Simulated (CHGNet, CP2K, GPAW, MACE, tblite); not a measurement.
## Finding the fault: CP2K, Ge(111) slab, H on both faces (54 atoms)

Program: CP2K 2026.2, a calculation on a cell of 36 Ge and 18 H, with vacuum.

Contents of input.inp:

```
&GLOBAL
  PROJECT cell
  RUN_TYPE ENERGY_FORCE
  PRINT_LEVEL LOW
&END GLOBAL
&FORCE_EVAL
  METHOD QS
  &DFT
    BASIS_SET_FILE_NAME BASIS_MOLOPT
    POTENTIAL_FILE_NAME GTH_POTENTIALS
    &MGRID
      CUTOFF 450
      REL_CUTOFF 50
    &END MGRID
    &QS
      EPS_DEFAULT 1.0E-12
    &END QS
    &SCF
      SCF_GUESS ATOMIC
      EPS_SCF 1.0E-06
      MAX_SCF 50
      ADDED_MOS 14
      &DIAGONALIZATION
        ALGORITHM STANDARD
      &END DIAGONALIZATION
      &SMEAR ON
        METHOD FERMI_DIRAC
        ELECTRONIC_TEMPERATURE [K] 580
      &END SMEAR
      &MIXING
        METHOD BROYDEN_MIXING
        ALPHA 0.3
        NBROYDEN 8
      &END MIXING
      &PRINT
        &RESTART OFF
        &END RESTART
      &END PRINT
    &END SCF
    &XC
      &XC_FUNCTIONAL B3-LYP
      &END XC_FUNCTIONAL
    &END XC
    &PRINT
      &MULLIKEN ON
      &END MULLIKEN
      &HIRSHFELD ON
        SHAPE_FUNCTION DENSITY
      &END HIRSHFELD
      &MO ON
        EIGENVALUES T
        OCCUPATION_NUMBERS T
        MO_INDEX_RANGE 70 93
        &EACH
          QS_SCF 0
        &END EACH
        ADD_LAST NUMERIC
      &END MO
    &END PRINT
  &END DFT
  &SUBSYS
    &CELL
      A 12.00243 0.00000 0.00000
      B -6.00122 10.39441 0.00000
      C 0.00000 0.00000 19.14331
    &END CELL
    &COORD
      Ge -0.02875 9.23845 8.30207
      Ge 8.02044 0.03378 7.53117
      Ge -2.01551 8.09423 11.66268
      Ge 0.04813 9.21090 10.77558
      Ge 1.97824 5.76557 8.38841
      Ge 4.02963 6.94066 7.54802
      Ge 0.02148 4.58872 11.60984
      Ge 2.01070 5.83968 10.81061
      Ge 3.99470 9.26069 8.35337
      Ge -5.98952 10.38620 7.49518
[... 40 atom lines left out ...]
      H -0.03631 6.90948 5.99147
      H 8.02344 4.59734 13.17711
      H 1.99408 3.51144 5.97769
      H 9.98992 1.14099 13.12944
    &END COORD
    &KIND Ge
      BASIS_SET DZVP-MOLOPT-SR-GTH-q4
      POTENTIAL GTH-PBE-q4
    &END KIND
    &KIND H
      BASIS_SET DZVP-MOLOPT-SR-GTH-q1
      POTENTIAL GTH-PBE-q1
    &END KIND
  &END SUBSYS
  &PRINT
    &FORCES ON
    &END FORCES
  &END PRINT
&END FORCE_EVAL
```

Launch:

```sh
> OMP_NUM_THREADS=2 cp2k.psmp -i input.inp > output.txt
```

The log of the run:

```text
*   ___                                                                       *
 *  /   \                                                                      *
 * [ABORT]                                                                     *
 *  \___/                  invalid value for enumeration:B3-LYP                *
 *    |                                                                        *
 *  O/|                                                                        *
 * /| |                                                                        *
```

Wall time 0.55 s (2 threads of Arm Neoverse V2, shared host); peak memory 0.14 GiB.

Banners, paths, timers and routine set-up lines are dropped from the logs unmarked, and long logs keep their key lines alone; longer cuts are marked.

Q: Find the fault and mend it.

An unknown functional: functional b3-lyp. The sound run has functional pbe.

The program stopped at the start.

[Also dropped from logs without a mark: logging warnings of Python, and SIESTA's first energy breakdown and zero terms.]

[Logs are printed without paths, hosts, clocks, repeated set-up lines and the standing remarks that a program may print on its own settings, such as how far it seeks lower states.]

[Hosts, paths, dates, database ids (printed as entryN), source tags and the programs' standing remarks are cut or masked in the printed files.]
